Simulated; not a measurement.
# Re/AlN/Al: predicting the current at a higher bias

How it was computed: unnamed code, plane waves with PAW datasets, PBE. The lower electrode is Re (hcp 0001), the upper Al (fcc 111) and the barrier 7 atomic planes of AlN (rock salt 111), 11.6 Å between the electrodes' last planes; the interfaces come from a short slab relaxed first (with D3(BJ) where the barrier is layered). Density and potential are solved under bias with the ions held; a positive bias raises the lower lead's Fermi level. The zero-bias conductance is G₀ = 1.21e13 S/m². The mesh check is the change of the current on every other mesh point.

Runs in hand:

| V (V) | J (ampere/m²) | J / G₀V | mesh check (%) | lead misfit (meV) |
| --- | --- | --- | --- | --- |
| −0.80 | −6.20e12 | 0.6402 | 3 | 75 |
| +0.80 | 1.18e13 | 1.2198 | 13 | 83 |

**Question.** Write J = G₀V (1 + aV + bV²), the first terms of a series in the bias, fix a and b from the two rows, and predict J at +1 V.

**Worked fit.** The odd part gives a = (1.2198 − 0.6402) / (2 × 0.8) = 0.362 V⁻¹, and the even part b = ((1.2198 + 0.6402) / 2 − 1) / 0.8² = −0.109 V⁻². At 1 V the bracket is 1 + (0.362) + (−0.109) = 1.253, so J = 1.52e13 ampere/m².

**The withheld run.** The run gave 1.43e13 ampere/m² (J / G₀V = 1.179), with a mesh check of 11 %. The prediction is 1.06 times that, a miss under 10 %. The even part b rests on a departure from 1 smaller than the two mesh checks could make it, so its size and sign weren't secure.

**Limits.** The interfaces are ideal, one cell wide, strained to a common net and relaxed from one registry with their symmetry kept. No spin-orbit coupling, phonons, disorder or image charges enter. The rows shown are chosen by tests on error estimates (under 100 to 120 %), lead steps (under 150 meV, though the program warns over 25), intact interfaces and, for fits, a steady trend in the rows shown; the data set holds 87 series of this kind, and not all pass.

Measured cost of this study's runs, whether or not they are used above (PBE, cutoff 420 eV), all on 4 threads of Arm Neoverse V1, shared host:

| run | formula | atoms | k-mesh | wall time |
| --- | --- | --- | --- | --- |
| cell relaxation | Re | 2 | 18×18×7 | 5.7 s |
| cell relaxation | Al | 3 | 18×18×4 | 5.2 s |
| relaxation of atoms | Al9Re4N4 | 17 | 12×12×1 | 63 s |
| SCF and current under bias | Al14Re11N3 | 28 | 12×12×1 | 21 min |
